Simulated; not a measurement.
# NbGe2N4 bilayer (AA') in a perpendicular field, part 3 of 4

Aim: how the NbGe2N4 bilayer (AA') screens a field along its normal, and what the field does to its bands. A positive field points along +c.

Plane-wave DFT, LDA, built-in PAW.

So far. Step 7 (Single point, field 0.25 V/Å): The dipole is 0.200 e·Å. Step 8 (Atoms held, field -0.25 V/Å): The dipole is -0.200 e·Å.

**9. Response, atoms held**

This step: plane-wave DFT, LDA, built-in PAW; response to a field along the normal, atoms held.

The dipoles give the slope, and the difference of two potentials shows where the field is screened.

This step gave:

```
equivalent conductor thickness p/(ε₀AE) : 18.21 Å
distance between the outer atoms        : 17.24 Å
```

Dipole of the cell against applied field:

```csv
applied field (V/Å),dipole of the cell (e·Å)
-0.250,-0.200
-0.030,-0.0240
0.000,0
0.030,0.0240
0.150,0.120
0.250,0.200
```

Local field over the applied field, running mean. From the potentials at -0.03 and 0.03 V/Å; running mean over 2.5 Å. The local field over applied field by z:

z (Å), local field over applied field and a bar from the least value:
```
        5      0.999 ##############################
        6      0.983 ##############################
        7      0.869 ##########################
        8      0.568 #################
        9      0.267 ########
       10      0.151 #####
       11      0.125 ####
       12      0.059 ##
       13      0.015 #
       14     -0.011 
       15     -0.009 
       16     -0.002 
       17      0.003 
       18      0.003 
       19      0.000 
       20     -0.008 
       21     -0.012 
       22      0.010 #
       23      0.045 ##
       24      0.117 ####
       25      0.142 #####
       26      0.223 #######
       27      0.485 ###############
       28      0.810 ########################
       29      0.971 #############################
       30      0.997 ##############################
```

The induced electron density oscillates, so the rows of the table below give means over windows of 1 Å about each position, cut where the curve ends. Its maxima inside the range that stand out by 2 % of the span (Å: e/Å³ per V/Å): 8.2: 0.00369, 9.2: 0.00165, 10.6: 0.00112, 11.5: 0.00140, 12.6: 0.00135, 13.9: 1.7e-4, 19.4: 8.3e-5, 22.0: 1.3e-4, 23.1: 8.8e-4, 24.1: 4.5e-5, 25.4: 0.00193, 26.4: -7.0e-4. Its minima: 8.8: 7.0e-4, 9.8: -0.00193, 11.2: -4.5e-5, 12.2: -8.8e-4, 13.2: -1.4e-4, 15.0: -7.7e-5, 21.3: -1.7e-4, 22.6: -0.00135, 23.8: -0.00140, 24.7: -0.00112, 26.0: -0.00165, 27.0: -0.00369.

Electrons, planar mean, per unit field. Induced electron density against z; means over each step:

```csv
z (Å),induced electron density (e/Å³ per V/Å)
5,6.8e-6
6,8.6e-5
7,8.0e-4
8,0.00301
9,0.00123
10,-7.2e-4
11,6.9e-4
12,3.0e-5
13,4.3e-4
14,4.3e-5
15,-6.1e-5
16,-3.8e-5
17,-1.2e-5
18,1.3e-5
19,3.0e-5
20,6.1e-5
21,-3.8e-5
22,-1.6e-4
23,-4.9e-5
24,-6.9e-4
25,2.5e-4
26,-5.7e-4
27,-0.00294
28,-0.00125
29,-1.5e-4
30,-1.2e-5
```

By hand: between -0.03 and 0.03 V/Å the dipole changes by 0.04800 e·Å, a slope of 0.8000 e·Å²/V. A perfect conductor of thickness t has p = ε₀AEt, so t = 180.95 × 0.8000 / 7.948 = 18.21 Å (e/ε₀ = 180.95 V·Å, A in Å²).

The induced dipole is that of a conductor 18.21 Å thick.

**10. Relaxing in the field, field 0.1 V/Å**

This step: plane-wave DFT, LDA, built-in PAW.

Now the atoms may follow the field. A weak field makes forces of meV/Å to tens of meV/Å, so the force tolerance is set well below the usual one.

Contents of input.yaml:

```yaml
crystal:
  lattice:
    - [3.0293565563, 0.0, 0.0]
    - [-1.5146782781, 2.6234997349, 0.0]
    - [0.0, 0.0, 35.2367049267]
  atoms:
    - { symbol: "N", position: [0.0, 0.0, 0.2554154828] }
    - { symbol: Ge, position: [0.3333333333, 0.6666666667, 0.2719981823] }
    - { symbol: "N", position: [0.3333333333, 0.6666666667, 0.3246462355] }
    - { symbol: Nb, position: [0.0, 0.0, 0.3588900347] }
    - { symbol: "N", position: [0.3333333333, 0.6666666667, 0.3931350989] }
    - { symbol: Ge, position: [0.3333333333, 0.6666666667, 0.4457722674] }
    - { symbol: "N", position: [0.0, 0.0, 0.4621959529] }
    - { symbol: "N", position: [0.3333333333, 0.6666666667, 0.5378040501] }
    - { symbol: Ge, position: [0.0, 0.0, 0.5542277363] }
    - { symbol: "N", position: [0.0, 0.0, 0.6068649048] }
    - { symbol: Nb, position: [0.3333333333, 0.6666666667, 0.6411099673] }
    - { symbol: "N", position: [0.0, 0.0, 0.6753537646] }
    - { symbol: Ge, position: [0.0, 0.0, 0.7280018176] }
    - { symbol: "N", position: [0.3333333333, 0.6666666667, 0.7445845172] }
kpoints:
  mp_grid: { grid: [12, 12, 1] }
hamiltonian:
  xc: lda
scf:
  occupations: { method: fermi_dirac, width: 0.02585 }
  convergence: { dr2_threshold: 1.0e-10 }
efield:
  axis: 3
  dipole_correction: true
  ramp_position: 0.9549
  ramp_width: 0.0902
  amplitude: 0.1
relax:
  f_tol: 0.001
  max_steps: 60
output:
  write_potential: true
  write_density: true
  volumetric_format: npy
```

Started as:

```
dft run input.yaml --threads 4 --pin off --max-ram 12288MiB --backend cpu --events-out ev --progress --plain --runs-dir out
```

Numbers of over 12 decimals in the logs are rounded to 6 here.

What it wrote:

```text
[...]
Crystal: 14 atoms, lattice volume = 280.044 Å³
Basis set: ecut = 420 eV, 5409 PW (Γ)
Bands: 75, of which v1, the nominal top of the filled ones, is band 61 counted from 1 (60 counted from 0)
Symmetry: 6 space group operations
k-points: 19 of 144 (time reversal used)
[...]
SCF iter   1: F=—  HF=-28763.513431 eV  |F-HF|=—  |Δ(HF+E_count)|=         —  Δρ=1.40e-1  dr2=6.47e1  ethr=3.10e-3  p=0.085 e·Å  D=5.52e-2 V/Å  ΔV_dip=-1.94 eV  dr2_dipole=3.89e-4  V_vac-E_F(+/−)=7.76/6.56 eV  ⟨swp⟩=8.4  Hψ=6276  notcnv=0  defer=28
[...]
SCF iter  18: F=-28745.218253 eV  HF=-28745.218253 eV  |F-HF|=5.82e-11  |Δ(HF+E_count)|=  2.62e-10  Δρ=7.75e-8  dr2=2.04e-11  ethr=1.00e-12  p=0.080 e·Å  D=5.17e-2 V/Å  ΔV_dip=-1.82 eV  dr2_dipole=1.64e-14  V_vac-E_F(+/−)=6.69/5.36 eV  ⟨swp⟩=7.7  Hψ=7361  notcnv=0
SCF 1 converged in 18 iterations: F = -28745.218253 eV  dr2 = 2.04e-11
[...]
relax step   1: F+E_penalty+E_count = -28745.21825349 eV  Δ(F+E_penalty+E_count) = +0.000e0 eV  max|allowed force component| = 6.257e-2 eV/Å  Δτ_max = 0.0000 Å  (18 SCF iters, accepted)
[...]
SCF iter  11: F=-28745.218424 eV  HF=-28745.218424 eV  |F-HF|=4.00e-11  |Δ(HF+E_count)|=  8.48e-10  Δρ=1.28e-7  dr2=4.59e-11  ethr=1.00e-12  p=0.081 e·Å  D=5.27e-2 V/Å  ΔV_dip=-1.86 eV  dr2_dipole=8.78e-13  V_vac-E_F(+/−)=6.67/5.38 eV  ⟨swp⟩=7.9  Hψ=7678  notcnv=0
SCF 2 converged in 11 iterations: F = -28745.218424 eV  dr2 = 4.59e-11
[...]
relax step   2: F+E_penalty+E_count = -28745.21842437 eV  Δ(F+E_penalty+E_count) = -1.709e-4 eV  max|allowed force component| = 2.995e-2 eV/Å  Δτ_max = 0.0027 Å  (11 SCF iters, accepted)
SCF iter   1: F=—  HF=-28745.218408 eV  |F-HF|=—  |Δ(HF+E_count)|=         —  Δρ=3.71e-4  dr2=3.84e-4  ethr=3.91e-6  p=0.081 e·Å  D=5.27e-2 V/Å  ΔV_dip=-1.86 eV  dr2_dipole=1.50e-4  V_vac-E_F(+/−)=6.67/5.38 eV  ⟨swp⟩=2.3  Hψ=2575  notcnv=0  defer=141
[...]
SCF iter  10: F=-28745.218463 eV  HF=-28745.218463 eV  |F-HF|=1.67e-10  |Δ(HF+E_count)|=   1.23e-9  Δρ=1.16e-7  dr2=6.29e-11  ethr=1.00e-12  p=0.082 e·Å  D=5.33e-2 V/Å  ΔV_dip=-1.88 eV  dr2_dipole=3.57e-13  V_vac-E_F(+/−)=6.66/5.39 eV  ⟨swp⟩=6.9  Hψ=8289  notcnv=0
SCF 3 converged in 10 iterations: F = -28745.218463 eV  dr2 = 6.29e-11
relax step   3: F+E_penalty+E_count = -28745.21846310 eV  Δ(F+E_penalty+E_count) = -3.873e-5 eV  max|allowed force component| = 3.620e-3 eV/Å  Δτ_max = 0.0026 Å  (10 SCF iters, accepted)
SCF iter   1: F=—  HF=-28745.218359 eV  |F-HF|=—  |Δ(HF+E_count)|=         —  Δρ=1.51e-4  dr2=3.60e-5  ethr=5.24e-7  p=0.082 e·Å  D=5.33e-2 V/Å  ΔV_dip=-1.88 eV  dr2_dipole=9.88e-7  V_vac-E_F(+/−)=6.66/5.39 eV  ⟨swp⟩=2.0  Hψ=2489  notcnv=0  defer=141
[...]
SCF iter   9: F=-28745.218465 eV  HF=-28745.218465 eV  |F-HF|=4.73e-11  |Δ(HF+E_count)|=  1.64e-10  Δρ=1.04e-7  dr2=6.75e-11  ethr=1.00e-12  p=0.083 e·Å  D=5.34e-2 V/Å  ΔV_dip=-1.88 eV  dr2_dipole=3.87e-12  V_vac-E_F(+/−)=6.66/5.39 eV  ⟨swp⟩=7.5  Hψ=7532  notcnv=0
SCF 4 converged in 9 iterations: F = -28745.218465 eV  dr2 = 6.75e-11
relax step   4: F+E_penalty+E_count = -28745.21846504 eV  Δ(F+E_penalty+E_count) = -1.940e-6 eV  max|allowed force component| = 5.207e-4 eV/Å  Δτ_max = 0.0011 Å  (9 SCF iters, accepted)
[...]
the band table was solved once a step of the walk had ended and its energy, with any forces and stress, was formed, with the checks that follow a solve (8207 applications of the Hamiltonian). They found nothing against the state; the energy, forces and stress were not computed again (output.eigenvalues in the input reference)
[...]
SCF converged after 9 iterations
Free energy (F): -28745.218465 eV
[...]
Internal energy: -28745.197071 eV  (E = F + TS)
E sigma→0 (E₀):  -28745.207768 eV
Entropy (-TS):   -0.021394 eV (-1.528 meV/atom)
Fermi energy:    4.207491 eV
Dipole field:    D = 0.053354 V/Å  (p = 0.082572 e·Å, saw-weighted, corrected)
Work function:   not extracted (applied field tilts the vacuum); planar V_es + V_field profile in the machine report
[...]
--- Forces (eV/Å), atoms counted from 1 ---
  atom   1  N      0.00000000    -0.00000000    -0.00027689
  atom   2  Ge    -0.00000000     0.00000000    -0.00052134
  atom   3  N      0.00000000    -0.00000000     0.00028926
  atom   4  Nb     0.00000000    -0.00000000     0.00033222
  atom   5  N      0.00000000    -0.00000000     0.00031921
  atom   6  Ge    -0.00000000     0.00000000     0.00007119
  atom   7  N      0.00000000    -0.00000000    -0.00033026
  atom   8  N     -0.00000000     0.00000000     0.00016046
  atom   9  Ge     0.00000000    -0.00000000    -0.00005845
  atom  10  N     -0.00000000     0.00000000    -0.00023056
  atom  11  Nb    -0.00000000     0.00000000     0.00000202
  atom  12  N      0.00000000     0.00000000     0.00038363
  atom  13  Ge     0.00000000    -0.00000000     0.00015218
  atom  14  N     -0.00000000     0.00000000    -0.00030193
  max |Σ_I F_I| component: 9.27e-6 eV/Å
--- Band table (eV; the first three rows and the last of 19) ---
  k-point 0: bands = [... 57 lower, 2.1881, 2.4668, 3.1196, 4.7667, 4.9937, 6.5178, 6.5406, 6.9870, ... 10 higher]
  k-point 1: bands = [... 57 lower, 2.0950, 2.7365, 3.1752, 4.9872, 5.1199, 6.7591, 6.7886, 6.8239, ... 10 higher]
  k-point 2: bands = [... 57 lower, 1.9769, 2.7680, 3.0674, 4.8463, 4.8521, 6.7784, 6.9472, 7.1900, ... 10 higher]
  k-point 18: bands = [... 57 lower, 2.3136, 2.9619, 2.9808, 4.6601, 4.6659, 6.7061, 6.7082, 8.5208, ... 10 higher]
--- Relaxed structure (4 steps of the walk, 4 accepted, 0 SCFs on fresh bases) ---
  F+E_penalty+E_count = -28745.21846504 eV   max|allowed force component| = 5.207e-4 eV/Å
  atoms:
    - { symbol: N, position: [0, -2.7684702977767643e-17, 0.255320] }
    - { symbol: Ge, position: [0.333333, 0.666667, 0.271983] }
    - { symbol: N, position: [0.333333, 0.666667, 0.324592] }
    - { symbol: Nb, position: [0, -2.775687123317203e-17, 0.358892] }
    - { symbol: N, position: [0.333333, 0.666667, 0.393163] }
    - { symbol: Ge, position: [0.333333, 0.666667, 0.445799] }
    - { symbol: N, position: [0, -2.777723689165839e-17, 0.462225] }
    - { symbol: N, position: [0.333333, 0.666667, 0.537783] }
    - { symbol: Ge, position: [0, -2.7741325345349038e-17, 0.554209] }
    - { symbol: N, position: [0, -2.773812021240959e-17, 0.606841] }
    - { symbol: Nb, position: [0.333333, 0.666667, 0.641131] }
    - { symbol: N, position: [0, -2.778623036757761e-17, 0.675395] }
    - { symbol: Ge, position: [0, -2.7813811303092225e-17, 0.728080] }
    - { symbol: N, position: [0.333333, 0.666667, 0.744586] }
```

It took 57 s on 4 threads of Arm Neoverse V1, shared host; peak memory 0.9 GiB; 3.7 min of CPU time.

Hardly anything moved in the relaxation; the energy changed by under 0.2 meV an atom.

Numbers from this step:

- energy at zero smearing: -28745.2078 eV
- dipole along the normal: 0.08257 e·Å

The relaxation took 4 steps and lowered the energy by 2.1e-4 eV; the largest force on the free atoms ends at 5.2e-4 eV/Å.

The dipole is 0.0826 e·Å.

**11. Relaxing in the field, field -0.1 V/Å**

The opposite sign, again from the field-free geometry; the difference of the two cancels what relaxes without a field.

Changes to input.yaml since step 10:

```diff
@@ -32,3 +32,3 @@
   ramp_width: 0.0902
-  amplitude: 0.1
+  amplitude: -0.1
 relax:
```

What it wrote:

```text
[...]
Crystal: 14 atoms, lattice volume = 280.044 Å³
Basis set: ecut = 420 eV, 5409 PW (Γ)
Bands: 75, of which v1, the nominal top of the filled ones, is band 61 counted from 1 (60 counted from 0)
Symmetry: 6 space group operations
k-points: 19 of 144 (time reversal used)
[...]
- { symbol: N, position: [0.333333, 0.666667, 0.537775] }
    - { symbol: Ge, position: [0, -2.7735476952164558e-17, 0.554201] }
    - { symbol: N, position: [0, -2.7734633260841627e-17, 0.606837] }
    - { symbol: Nb, position: [0.333333, 0.666667, 0.641108] }
    - { symbol: N, position: [0, -2.779620651278798e-17, 0.675408] }
    - { symbol: Ge, position: [0, -2.776673619290846e-17, 0.728017] }
    - { symbol: N, position: [0.333333, 0.666667, 0.744680] }
[key lines of the parts left out:]
SCF converged after 9 iterations
Free energy (F): -28745.218465 eV
Fermi energy:    4.207491 eV
Dipole field:    D = -0.053354 V/Å  (p = -0.082572 e·Å, saw-weighted, corrected)
```

Elapsed: 57 s, on 4 threads; peak memory 0.91 GiB; 3.7 min of CPU time.

No atom moved by 0.005 Å in the relaxation.

This step gave:

| Item | Value |
| --- | --- |
| dipole along the normal | -0.08257 e·Å |

The relaxation took 4 steps and lowered the energy by 2.1e-4 eV; the largest force on the free atoms ends at 5.2e-4 eV/Å.

The dipole is -0.0826 e·Å.

**12. Response, atoms relaxed**

This step: plane-wave DFT, LDA, built-in PAW; response to a field along the normal, atoms relaxed.

The same analysis on the two relaxed runs holds the ionic part too; their mesh is coarser, so small differences from the held value can come from that.

Numbers from this step:

```
equivalent conductor thickness p/(ε₀AE) : 18.80 Å
```

Dipole of the cell against applied field:

```csv
applied field (V/Å),dipole of the cell (e·Å)
-0.1000,-0.0826
0.1000,0.0826
```

Local field over the applied field, running mean. From the potentials at -0.1 and 0.1 V/Å; running mean over 2.5 Å. Table of local field over applied field by z:

z (Å), local field over applied field and a bar from the least value:
```
      4.5      1.000 ##############################
      5.0      0.999 ##############################
      5.5      0.995 ##############################
      6.0      0.983 ##############################
      6.5      0.946 ############################
      7.0      0.829 #########################
      7.5      0.685 #####################
      8.0      0.660 ####################
      8.5      0.352 ############
      9.0      0.115 #####
      9.5      0.095 ####
     10.0      0.083 ####
     10.5     -0.028 #
     11.0      0.099 ####
     11.5      0.123 #####
     12.0      0.028 ##
     12.5      0.008 ##
     13.0     -0.047 
     13.5     -0.044 
     14.0      0.007 ##
     14.5      0.037 ###
     15.0      0.000 ##
     15.5     -0.010 #
     16.0     -0.007 #
     16.5     -0.003 ##
     17.0      0.009 ##
     17.5      0.032 ###
     18.0      0.020 ##
     18.5      0.002 ##
     19.0     -0.007 #
     19.5     -0.007 #
     20.0     -0.010 #
     20.5      0.023 ##
     21.0      0.030 ###
     21.5     -0.022 #
     22.0     -0.058 
     22.5     -0.018 #
     23.0      0.020 ##
     23.5      0.073 ####
     24.0      0.137 ######
     24.5      0.004 ##
     25.0      0.013 ##
     25.5      0.118 #####
     26.0      0.083 ####
     26.5      0.213 ########
     27.0      0.552 #################
     27.5      0.690 #####################
     28.0      0.729 ######################
     28.5      0.909 ###########################
     29.0      0.970 #############################
     29.5      0.991 ##############################
     30.0      0.997 ##############################
     30.5      0.999 ##############################
```

Electrons, planar mean, per unit field. Induced electron density against z:

```csv
z (Å),induced electron density (e/Å³ per V/Å)
5.0,5.4e-6
5.5,1.8e-5
6.0,6.7e-5
6.5,2.2e-4
7.0,7.2e-4
7.5,0.00212
8.0,0.00601
8.5,0.0146
9.0,-0.0129
9.5,-0.0457
10.0,0.0285
10.5,0.00410
11.0,0.00328
11.5,-3.0e-4
12.0,-0.00842
12.5,-0.00180
13.0,0.00555
13.5,0.00240
14.0,0.00115
14.5,4.1e-4
15.0,-7.9e-4
15.5,-0.00768
16.0,0.00578
16.5,0.00138
17.0,8.3e-4
17.5,8.5e-5
18.0,-3.6e-4
18.5,-0.00155
19.0,-0.00212
19.5,-2.3e-4
20.0,0.00328
20.5,5.3e-5
21.0,-9.3e-4
21.5,-0.00123
22.0,-0.00576
22.5,-0.00234
23.0,0.00795
23.5,0.00413
24.0,-0.00178
24.5,-0.00392
25.0,-0.00763
25.5,-0.0425
26.0,0.0547
26.5,-0.00761
27.0,-0.00971
27.5,-0.00349
28.0,-0.00122
28.5,-3.9e-4
29.0,-1.2e-4
29.5,-3.4e-5
30.0,-9.1e-6
30.5,-2.9e-6
```

The induced dipole is that of a conductor 18.80 Å thick.

**13. The same run with other settings**

This step: plane-wave DFT, LDA, built-in PAW.

A run with a changed input: it repeats the earlier run at 0.03 V/Å with kpoints.mp_grid.grid from [18, 18, 1] to [14, 14, 1].

Changes to input.yaml since step 11:

```diff
@@ -21,3 +21,6 @@
 kpoints:
-  mp_grid: { grid: [12, 12, 1] }
+  mp_grid: { grid: [14, 14, 1] }
+  band_path:
+    path: [[0, 0, 0], [0.5, 0, 0], [0.33333333, 0.33333333, 0], [0, 0, 0]]
+    npoints: 16
 hamiltonian:
@@ -30,8 +33,5 @@
   dipole_correction: true
-  ramp_position: 0.9549
-  ramp_width: 0.0902
-  amplitude: -0.1
-relax:
-  f_tol: 0.001
-  max_steps: 60
+  ramp_position: 0.97
+  ramp_width: 0.06
+  amplitude: 0.03
 output:
```

What it wrote:

```text
[...]
Crystal: 14 atoms, lattice volume = 280.044 Å³
Basis set: ecut = 420 eV, 5409 PW (Γ)
Bands: 75, of which v1, the nominal top of the filled ones, is band 61 counted from 1 (60 counted from 0)
Symmetry: 6 space group operations
k-points: 24 of 196 (time reversal used)
[...]
SCF iter   1: F=—  HF=-28763.510268 eV  |F-HF|=—  |Δ(HF+E_count)|=         —  Δρ=1.40e-1  dr2=6.47e1  ethr=3.10e-3  p=0.026 e·Å  D=1.66e-2 V/Å  ΔV_dip=-0.58 eV  dr2_dipole=8.70e-6  V_vac-E_F(+/−)=7.37/6.98 eV  ⟨swp⟩=8.3  Hψ=7801  notcnv=0  defer=30
[...]
SCF iter  16: F=-28745.215622 eV  HF=-28745.215622 eV  |F-HF|=1.24e-10  |Δ(HF+E_count)|=  2.55e-11  Δρ=1.32e-7  dr2=9.06e-11  ethr=1.00e-12  p=0.024 e·Å  D=1.55e-2 V/Å  ΔV_dip=-0.55 eV  dr2_dipole=1.62e-11  V_vac-E_F(+/−)=6.25/5.82 eV  ⟨swp⟩=15.3  Hψ=7473  notcnv=0
SCF 1 converged in 16 iterations: F = -28745.215622 eV  dr2 = 9.06e-11
[...]
SCF converged after 16 iterations
Free energy (F): -28745.215622 eV
[...]
Internal energy: -28745.197698 eV  (E = F + TS)
E sigma→0 (E₀):  -28745.206660 eV
Entropy (-TS):   -0.017923 eV (-1.280 meV/atom)
Fermi energy:    4.220736 eV
Dipole field:    D = 0.015505 V/Å  (p = 0.023996 e·Å, saw-weighted, corrected)
Work function:   not extracted (applied field tilts the vacuum); planar V_es + V_field profile in the machine report
[...]
--- Band table (eV; the first three rows and the last of 24) ---
  k-point 0: bands = [... 57 lower, 2.1828, 2.4697, 3.1213, 4.7698, 4.9960, 6.5243, 6.5357, 6.9921, ... 10 higher]
  k-point 1: bands = [... 57 lower, 2.1073, 2.7047, 3.1725, 4.9553, 5.1105, 6.7448, 6.7675, 6.8071, ... 10 higher]
  k-point 2: bands = [... 57 lower, 2.0052, 2.7959, 3.1244, 4.9626, 4.9872, 6.7270, 6.8842, 7.1056, ... 10 higher]
  k-point 23: bands = [... 57 lower, 2.3271, 2.9159, 2.9679, 4.6109, 4.6123, 6.7925, 6.7974, 8.5299, ... 10 higher]
```

Elapsed: 48 s, on 4 threads; peak memory 1.1 GiB.

```csv
quantity,this run,earlier run,difference
dipole along the normal (e·Å),0.02400,0.02400,-4.5e-6
```

The dipole moves by under 0.5 % or 5e-5 e·Å.

The change did no harm here.

(Part 3 of 4 ends here.)

[Logs are printed without paths, hosts, clocks, repeated set-up lines and the standing remarks that a program may print on its own settings, such as how far it seeks lower states.]

[Hosts, paths, dates, database ids (printed as entryN), source tags and the programs' standing remarks are cut or masked in the printed files.]

[Maps of the electrostatic potential energy from the program leave out the sawtooth potential of an applied field or a dipole correction, so their vacuum need not be flat; planar profiles and work functions include it.]
